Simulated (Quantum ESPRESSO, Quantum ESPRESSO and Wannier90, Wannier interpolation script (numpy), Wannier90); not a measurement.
**1T ReF2 monolayer: anomalous Hall and Nernst conductivities from Wannier functions**

How large a transverse current does the Berry curvature of 1T ReF2 monolayer drive, and how does it follow the filling?

Method: PBE with U = 0.75 eV on Re, plane waves, spinors with spin–orbit coupling; Wannier interpolation, in Quantum ESPRESSO and Wannier90.

## Step 1: The starting structure

The cell holds 3 atoms: 1 Re and 2 F. Its edges and angles: a = 2.854 Å, b = 2.854 Å, c = 15.400 Å, α = 90.0°, β = 90.0°, γ = 120.0°. own sheet built from covalent radii, 13 A of vacuum; start for a relaxation. Vacuum lies along c.

 

## Step 2: Coarse relaxation

The built sheet is only a guess, so atoms and in-plane cell are relaxed first, cheaply: no spin–orbit coupling and a coarse mesh. The height of the cell is held.

relax.in

```
&control
  calculation = 'vc-relax', prefix = 'w', outdir = './tmp', pseudo_dir = './pseudo', forc_conv_thr = 2e-03, etot_conv_thr = 1e-5, nstep = 45
/
&system
  ibrav = 0, nat = 3, ntyp = 2
  ecutwfc = 76
  occupations = 'smearing', smearing = 'fd', degauss = 0.003675
  nspin = 2
  starting_magnetization(1) = 0.200
/
&electrons
  conv_thr = 1e-09, mixing_beta = 0.4, electron_maxstep = 100
/
&ions
/
&cell
  cell_dofree = '2Dxy', press_conv_thr = 2.0
/
CELL_PARAMETERS angstrom
 2.8537600000 0.0000000000 0.0000000000
 -1.4268800000 2.4714290000 0.0000000000
 0.0000000000 0.0000000000 15.4000000000
ATOMIC_SPECIES
 Re 1.0 Re.upf
 F 1.0 F.upf
ATOMIC_POSITIONS crystal
 Re 0.0000000000 0.0000000000 0.5000000000
 F 0.3333333300 0.6666666700 0.5779336000
 F 0.6666666700 0.3333333300 0.4220664000
K_POINTS automatic
 7 7 1 0 0 0
HUBBARD ortho-atomic
 U Re-5d 0.75
```

Run with:

```sh
OMP_NUM_THREADS=1 mpirun -n 4 pw.x -nk 4 -in relax.in > relax.out
```

The log of the run:

```text
[excerpt: banner, timings and solver notes left out]
Program PWSCF v.7.5 starts
     bravais-lattice index     =            0
     lattice parameter (alat)  =       5.3928  a.u.
     unit-cell volume          =     732.9644 (a.u.)^3
     number of atoms/cell      =            3
     number of atomic types    =            2
     number of electrons       =        29.00
     number of Kohn-Sham states=           19
[...]
Called by h_psi:
                                        0.00s GPU  (    4435 calls)
     General routines
     Parallel routines
     Hubbard U routines
=------------------------------------------------------------------------------=
   JOB DONE.
=------------------------------------------------------------------------------=
=------------------------------------------------------------------------------=
   JOB DONE.
=------------------------------------------------------------------------------=
[key lines of the parts left out:]
!    total energy              =    -271.94881066 Ry
total magnetization       =     1.20 Bohr mag/cell
the Fermi energy is     0.7597 ev
convergence has been achieved in  14 iterations
```

It took 6.4 min on 4 MPI ranks of Arm Neoverse V1, shared host.

Over 26 geometries the lattice constant goes from 2.854 to 2.731 Å and the thickness between the outer atoms from 2.40 to 3.27 Å; the total force ends at 0.010 eV/Å.

## Step 3: Relaxation

A finer mesh and a tighter force limit carry the relaxation on; a new start also renews the basis for the changed cell.

relax.in

```
&control
  calculation = 'vc-relax', prefix = 'w', outdir = './tmp', pseudo_dir = './pseudo', forc_conv_thr = 4e-04, etot_conv_thr = 1e-5, nstep = 45
/
&system
  ibrav = 0, nat = 3, ntyp = 2
  ecutwfc = 76
  occupations = 'smearing', smearing = 'fd', degauss = 0.003675
  nspin = 2
  starting_magnetization(1) = 0.200
/
&electrons
  conv_thr = 1e-09, mixing_beta = 0.4, electron_maxstep = 100
/
&ions
/
&cell
  cell_dofree = '2Dxy', press_conv_thr = 0.5
/
CELL_PARAMETERS angstrom
 2.7305809901 0.0000000000 0.0000000000
 -1.3652904950 2.3647525045 0.0000000000
 0.0000000000 0.0000000000 15.4000000000
ATOMIC_SPECIES
 Re 1.0 Re.upf
 F 1.0 F.upf
ATOMIC_POSITIONS crystal
 Re -0.0000000000 0.0000000000 0.5000000000
 F 0.3333333333 0.6666666667 0.6061114421
 F 0.6666666667 0.3333333333 0.3938885579
K_POINTS automatic
 9 9 1 0 0 0
HUBBARD ortho-atomic
 U Re-5d 0.75
```

The log of the run:

```text
[excerpt: banner, timings and solver notes left out]
[banner, memory and clock lines left out]
     bravais-lattice index     =            0
     lattice parameter (alat)  =       5.1601  a.u.
     unit-cell volume          =     671.0549 (a.u.)^3
     number of atoms/cell      =            3
     number of atomic types    =            2
     number of electrons       =        29.00
[...]
total   stress  (Ry/bohr**3)                   (kbar)     P=       -0.65
  -0.00000209   0.00000000   0.00000000           -0.31        0.00        0.00
   0.00000000  -0.00000209   0.00000000            0.00       -0.31        0.00
   0.00000000   0.00000000  -0.00000913            0.00        0.00       -1.34
     XML data file, charge density, pseudopotentials, collected wavefunctions
                                        0.00s GPU  (    1101 calls)
     Hubbard U routines
     Hubbard U routines
[key lines of the parts left out:]
!    total energy              =    -271.95006135 Ry
total magnetization       =     0.83 Bohr mag/cell
the Fermi energy is     0.9025 ev
convergence has been achieved in  13 iterations
```

It took 84 s on 4 MPI ranks.

Over 4 geometries the lattice constant goes from 2.731 to 2.723 Å and the thickness between the outer atoms from 3.27 to 3.26 Å; the total force ends at 0.011 eV/Å.

## Step 4: SCF on spinors

Anomalous and spin Hall currents need spin–orbit coupling here, so the states are spinors from the start. The run fixes the density and the energy scale for the windows of the Wannier step. With the coupling on, the direction of the moments lowers the symmetry and decides which components may be finite.

Starting order: parallel moments, majority spin along (0.00, 0.00, 1.00).

scf.in

```
&control
  calculation = 'scf', prefix = 'w', outdir = './tmp', pseudo_dir = './pseudo'
/
&system
  ibrav = 0, nat = 3, ntyp = 2
  ecutwfc = 71
  occupations = 'smearing', smearing = 'mv', degauss = 0.009996
  nbnd = 39
  noncolin = .true., lspinorb = .true.
  starting_magnetization(1) = 0.200, angle1(1) = 0.0000, angle2(1) = 0.0000
/
&electrons
  conv_thr = 1e-09, mixing_beta = 0.4, mixing_mode = 'plain', electron_maxstep = 100
/
CELL_PARAMETERS angstrom
 2.72340782 0.00000000 0.00000000
 -1.36170391 2.35854035 0.00000000
 0.00000000 0.00000000 15.40000000
ATOMIC_SPECIES
 Re 1.0 Re.upf
 F 1.0 F.upf
ATOMIC_POSITIONS crystal
 Re 0.00000000 0.00000000 0.50000000
 F 0.33333333 0.66666667 0.60589423
 F 0.66666667 0.33333333 0.39410577
K_POINTS automatic
 6 6 1 0 0 0
HUBBARD ortho-atomic
 U Re-5d 0.75
```

Run with:

```sh
OMP_NUM_THREADS=1 mpirun -n 4 pw.x -nk 4 -in scf.in > scf.out
```

The log of the run:

```text
[excerpt: banner, timings and solver notes left out]
[banner, memory and clock lines left out]
     bravais-lattice index     =            0
     lattice parameter (alat)  =       5.1465  a.u.
     unit-cell volume          =     667.5339 (a.u.)^3
     number of atoms/cell      =            3
     number of atomic types    =            2
     number of electrons       =        29.00
     number of Kohn-Sham states=           39
     kinetic-energy cutoff     =      71.0000  Ry
     charge density cutoff     =     284.0000  Ry
     scf convergence threshold =      1.0E-09
     mixing beta               =       0.4000
     number of iterations used =            8  plain     mixing
     Exchange-correlation= PBE
                           (   1   4   3   4   0   0   0)
     Noncollinear calculation with spin-orbit
     Hubbard projectors: ortho-atomic
     Hubbard parameters of DFT+U (Dudarev formulation) in eV:
     U(Re-5d) =  0.7500
     Internal variables: lda_plus_u =T, lda_plus_u_kind = 0
     Internal variables: orbital_resolved =F, hub_pot_fix =F, apply_U = F
     celldm(1)=   5.146495  celldm(2)=   0.000000  celldm(3)=   0.000000
     celldm(4)=   0.000000  celldm(5)=   0.000000  celldm(6)=   0.000000
     crystal axes: (cart. coord. in units of alat)
               a(1) = (   1.000000   0.000000   0.000000 )
               a(2) = (  -0.500000   0.866025   0.000000 )
               a(3) = (   0.000000   0.000000   5.654680 )
     reciprocal axes: (cart. coord. in units 2 pi/alat)
               b(1) = (  1.000000  0.577350 -0.000000 )
               b(2) = (  0.000000  1.154701  0.000000 )
               b(3) = (  0.000000 -0.000000  0.176845 )
     PseudoPot. # 1 for Re read from file:
     ./pseudo/Re.upf
     Pseudo is Norm-conserving + core correction, Zval = 15.0
     Generated using ONCVPSP code by D. R. Hamann
     PseudoPot. # 2 for F  read from file:
     ./pseudo/F.upf
     Pseudo is Norm-conserving + core correction, Zval =  7.0
     Generated using ONCVPSP code by D. R. Hamann
     atomic species   valence    mass     pseudopotential
     Re               15.00     1.00000     Re( 1.00)
     F                 7.00     1.00000     F ( 1.00)
     12 Sym. Ops., with inversion, found
   Cartesian axes
     site n.     atom                  positions (alat units)
         1        Re     tau(   1) = (   0.0000000   0.0000000   2.8273400  )
[... cut ...]
          k = 0.0000-0.5774 0.0000 (  6802 PWs)   bands (ev):
   -80.3901 -80.1101 -50.3094 -50.2324 -39.7324 -39.7230 -39.1496 -39.0245
   -24.0787 -23.8960 -23.8550 -23.6925  -8.1113  -7.9780  -7.4460  -7.0992
    -6.7031  -6.6206  -5.6290  -5.5445  -5.3898  -5.3422  -4.7568  -4.6648
    -4.3338  -4.1137   0.3983   1.0174   1.5559   1.9206   2.2727   2.2956
     3.9112   4.2995   5.0741   5.2278  10.2530  10.5444  12.4058
          k = 0.1667 0.2887 0.0000 (  6749 PWs)   bands (ev):
   -80.4220 -80.1423 -50.2245 -50.1545 -39.5648 -39.4396 -39.1322 -38.8678
   -24.1872 -24.1314 -24.0175 -23.9514  -7.1467  -6.9632  -6.8301  -6.5446
    -6.3822  -6.1979  -5.9737  -5.8221  -5.1793  -5.0558  -4.9686  -4.8651
    -2.5913  -2.4616  -2.3024  -2.1782   0.6604   1.2266   1.5865   1.8524
     2.0690   2.3757   3.3704   3.6500   8.3449   8.3946   8.4757
          k = 0.1667 0.4811 0.0000 (  6753 PWs)   bands (ev):
   -80.3892 -80.1094 -50.3077 -50.2308 -39.6551 -39.6477 -39.2478 -39.1119
   -24.0292 -23.9053 -23.8473 -23.7371  -7.5578  -7.4226  -7.0801  -6.7696
    -6.6435  -6.4997  -6.1524  -5.9007  -5.5895  -5.5009  -5.3918  -5.2882
    -3.1597  -2.9567  -0.1853  -0.0054   0.7981   1.3134   1.5837   2.0257
     2.4562   2.7848   6.9775   7.2391  10.8519  11.0146  11.2331
          k = 0.3333 0.5774 0.0000 (  6771 PWs)   bands (ev):
   -80.3772 -80.0976 -50.3342 -50.2551 -39.6300 -39.5912 -39.3869 -39.2961
   -23.9202 -23.8816 -23.7420 -23.7117  -7.0687  -6.9432  -6.8444  -6.7720
    -6.7374  -6.6964  -6.3450  -6.1600  -6.1213  -5.9315  -5.8197  -5.7462
    -1.3923  -1.2046  -1.1789  -0.9764   0.7394   1.1258   1.3996   1.8972
     2.0207   2.0325   8.8171   9.0925  11.9977  12.1993  12.8885
     the Fermi energy is     0.8936 ev
!    total energy              =    -272.27956254 Ry
     estimated scf accuracy    <          7.1E-10 Ry
     smearing contrib. (-TS)   =      -0.00024865 Ry
     internal energy E=F+TS    =    -272.27931389 Ry
     The total energy is F=E-TS. E is the sum of the following terms:
     one-electron contribution =   -1242.53462521 Ry
     hartree contribution      =     624.41330299 Ry
     xc contribution           =     -56.65995717 Ry
     ewald contribution        =     402.44743784 Ry
     Hubbard energy            =       0.05452766 Ry
     total magnetization       =     0.00     0.00     0.69 Bohr mag/cell
     absolute magnetization    =     0.74 Bohr mag/cell
     convergence has been achieved in  17 iterations
     XML data file, charge density, pseudopotentials, collected wavefunctions
                                        0.00s GPU  (     161 calls)
     Hubbard U routines
Note: The following floating-point exceptions are signalling: IEEE_UNDERFLOW_FLAG
Note: The following floating-point exceptions are signalling: IEEE_UNDERFLOW_FLAG
Note: The following floating-point exceptions are signalling: IEEE_UNDERFLOW_FLAG
Note: The following floating-point exceptions are signalling: IEEE_UNDERFLOW_FLAG
Note: The following floating-point exceptions are signalling: IEEE_UNDERFLOW_FLAG
Note: The following floating-point exceptions are signalling: IEEE_UNDERFLOW_FLAG
Note: The following floating-point exceptions are signalling: IEEE_UNDERFLOW_FLAG
```

The job ended after 44 s (4 MPI ranks; 2.9 min of CPU time).

Read from the output:

```yaml
fermi_energy: 0.8936 eV
magnetization: 0, 0, 0.69 μB
absolute_magnetization: 0.74 μB
```

Spin moment in the sphere by atom:

```tsv
atom	x (μB)	y (μB)	z (μB)	size
Re1	0.000	0.000	0.389	0.389
F2	0.000	0.000	0.080	0.080
F3	0.000	0.000	0.080	0.080
```

The largest moment ends at 0.39 μB, far under the largest typed one.

## Step 5: Reference path

A path that lies mostly off the mesh serves as the test of the interpolation.

bands.in

```
&control
  calculation = 'bands', prefix = 'w', outdir = './tmp', pseudo_dir = './pseudo', verbosity = 'low'
/
&system
  ibrav = 0, nat = 3, ntyp = 2
  ecutwfc = 71
  occupations = 'smearing', smearing = 'mv', degauss = 0.009996
  nbnd = 39
  noncolin = .true., lspinorb = .true.
  starting_magnetization(1) = 0.200, angle1(1) = 0.0000, angle2(1) = 0.0000
/
&electrons
  conv_thr = 1e-09, mixing_beta = 0.4, mixing_mode = 'plain', electron_maxstep = 100, diago_full_acc = .true.
/
CELL_PARAMETERS angstrom
 2.72340782 0.00000000 0.00000000
 -1.36170391 2.35854035 0.00000000
 0.00000000 0.00000000 15.40000000
ATOMIC_SPECIES
 Re 1.0 Re.upf
 F 1.0 F.upf
ATOMIC_POSITIONS crystal
 Re 0.00000000 0.00000000 0.50000000
 F 0.33333333 0.66666667 0.60589423
 F 0.66666667 0.33333333 0.39410577
K_POINTS crystal_b
4
 0.00000000 0.00000000 0.00000000 10
 0.50000000 0.00000000 0.00000000 10
 0.33333333 0.33333333 0.00000000 10
 0.00000000 0.00000000 0.00000000 10
HUBBARD ortho-atomic
 U Re-5d 0.75
```

Run with:

```sh
OMP_NUM_THREADS=1 mpirun -n 4 pw.x -nk 4 -in bands.in > bands.out
```

The log of the run:

```text
[excerpt: banner, timings and solver notes left out]
[banner, memory and clock lines left out]
     bravais-lattice index     =            0
     lattice parameter (alat)  =       5.1465  a.u.
     unit-cell volume          =     667.5339 (a.u.)^3
     number of atoms/cell      =            3
     number of atomic types    =            2
     number of electrons       =        29.00
     number of Kohn-Sham states=           39
     kinetic-energy cutoff     =      71.0000  Ry
     charge density cutoff     =     284.0000  Ry
     Exchange-correlation= PBE
[...]
1.9052   1.9685   2.2377   2.6245   5.9667   6.0489   6.3123
          k = 0.0000 0.0000 0.0000 (  6667 PWs)   bands (ev):
   -80.4771 -80.1977 -50.0884 -50.0309 -39.4445 -39.2616 -38.7330 -38.3950
   -24.6357 -24.4770 -24.2911 -24.1346  -8.7278  -8.5385  -5.9220  -5.6802
    -5.0805  -5.0407  -4.8972  -4.8467  -4.3112  -4.2600  -4.2175  -4.1632
    -3.8407  -3.6267  -1.5679  -1.3236  -0.8600  -0.6134   1.0531   1.2278
     1.8586   2.0049   2.2845   2.6843   5.7831   5.8620   6.2285
     XML data file, pseudopotentials, collected wavefunctions
                                        0.00s GPU  (     425 calls)
     Hubbard U routines
     Hubbard U routines
```

The job ended after 85 s (4 MPI ranks).

## Step 6: Non-self-consistent run

This interface needs every point of a uniform mesh, without symmetry, and many empty states for the outer window.

nscf.in

```
&control
  calculation = 'nscf', prefix = 'w', outdir = './tmp', pseudo_dir = './pseudo', verbosity = 'low'
/
&system
  ibrav = 0, nat = 3, ntyp = 2
  ecutwfc = 71
  occupations = 'smearing', smearing = 'mv', degauss = 0.009996
  nbnd = 102
  noncolin = .true., lspinorb = .true.
  starting_magnetization(1) = 0.200, angle1(1) = 0.0000, angle2(1) = 0.0000
  nosym = .true., noinv = .true.
/
&electrons
  conv_thr = 1e-09, mixing_beta = 0.4, mixing_mode = 'plain', electron_maxstep = 100, diago_full_acc = .true.
/
CELL_PARAMETERS angstrom
 2.72340782 0.00000000 0.00000000
 -1.36170391 2.35854035 0.00000000
 0.00000000 0.00000000 15.40000000
ATOMIC_SPECIES
 Re 1.0 Re.upf
 F 1.0 F.upf
ATOMIC_POSITIONS crystal
 Re 0.00000000 0.00000000 0.50000000
 F 0.33333333 0.66666667 0.60589423
 F 0.66666667 0.33333333 0.39410577
K_POINTS crystal
36
 0.0000000000 0.0000000000 0.0000000000 0.02777778
 0.0000000000 0.1666666667 0.0000000000 0.02777778
 0.0000000000 0.3333333333 0.0000000000 0.02777778
 ... (the rest of the uniform mesh)
HUBBARD ortho-atomic
 U Re-5d 0.75
```

Run with:

```sh
OMP_NUM_THREADS=1 mpirun -n 4 pw.x -nk 4 -in nscf.in > nscf.out
```

The log of the run:

```text
[excerpt: banner, timings and solver notes left out]
[banner, memory and clock lines left out]
     bravais-lattice index     =            0
     lattice parameter (alat)  =       5.1465  a.u.
     unit-cell volume          =     667.5339 (a.u.)^3
     number of atoms/cell      =            3
     number of atomic types    =            2
     number of electrons       =        29.00
     number of Kohn-Sham states=          102
     kinetic-energy cutoff     =      71.0000  Ry
     charge density cutoff     =     284.0000  Ry
[...]
21.7853  21.8526  22.0381  22.1096  22.5955  22.6389  22.6468  22.7024
    23.1606  23.2919  23.6779  23.7465  24.1927  24.2885  24.5429  24.5844
    25.0297  25.0883  25.9965  26.0596  26.1192  26.1306  26.5699  26.6820
    27.7746  27.8457  28.4739  28.6276  28.7252  28.8766  29.5748  29.6511
    30.2044  30.2746  30.6399  30.7073  31.2464  31.4052
     the Fermi energy is     0.8935 ev
     (compare with:     0.8936 eV, computed in scf)
     XML data file, pseudopotentials, collected wavefunctions
                                        0.00s GPU  (     533 calls)
     Hubbard U routines
     Hubbard U routines
```

It took 4.9 min on 4 MPI ranks.

## Step 7: The interface to Wannier90

Overlaps between neighbouring points give spreads and the position operator; the spin matrices serve the spin current.

pw2wan.in

```
&inputpp
  outdir = './tmp', prefix = 'w', seedname = 'w'
  write_mmn = .true., write_amn = .true., write_spn = .true., spn_formatted = .true.
/
```

Run with:

```sh
OMP_NUM_THREADS=1 mpirun -n 4 pw2wannier90.x -in pw2wan.in > pw2wannier90.out
```

The log of the run:

```text
[excerpt: banner, timings and solver notes left out]
[banner, memory and clock lines left out]
     Reading nscf_save data
     ./tmp/w.save/
     IMPORTANT: XC functional enforced from input :
     Exchange-correlation= PBE
                           (   1   4   3   4   0   0   0)
     Any further DFT definition will be discarded
     Please, verify this is what you really want
     Reading collected, re-writing distributed wavefunctions
      Spin CASE ( non-collinear )
  Wannier mode is: standalone
  -----------------
  *** Reading nnkp
  -----------------
[...]
0.000000    0.000000    2.827340  2  1  1    1.000000
[... cut ...]
  *** Compute  A projections
  Number of local k points =       36
  AMN calculated
  ---------------
  *** Compute  M
  ---------------
  Number of local k points =       36
  MMN calculated
  ------------------
  *** Compute  Spin
  ------------------
  Number of local k points =       36
  SPIN calculated
  *** Orbital terms are not computed
  *** SHC terms are not computed
  ----------------
  *** Write bands
  ----------------
  *** Plot info is not printed
  *** Parity info is not printed
  ------------
  *** Stop pp
  ------------
     Internal routines:
     Internal routines:
```

Elapsed: 44 s, on 4 MPI ranks.

[end of part 1 of 3]

[Logs and program files are shortened in this print: banners, set-up blocks, solver, clock and traceback lines can be left out without a mark of their own.]

[Logs are printed without paths, hosts, clocks, repeated set-up lines and the standing remarks that a program may print on its own settings, such as how far it seeks lower states.]

[Hosts, paths, dates, database ids (printed as entryN), source tags and the programs' standing remarks are cut or masked in the printed files.]

[Where a cell is said to come from a database of computed structures, the database is the Materials Project.]

[Lattice constants of own cells that a recipe calls measured were typed without a cited source.]
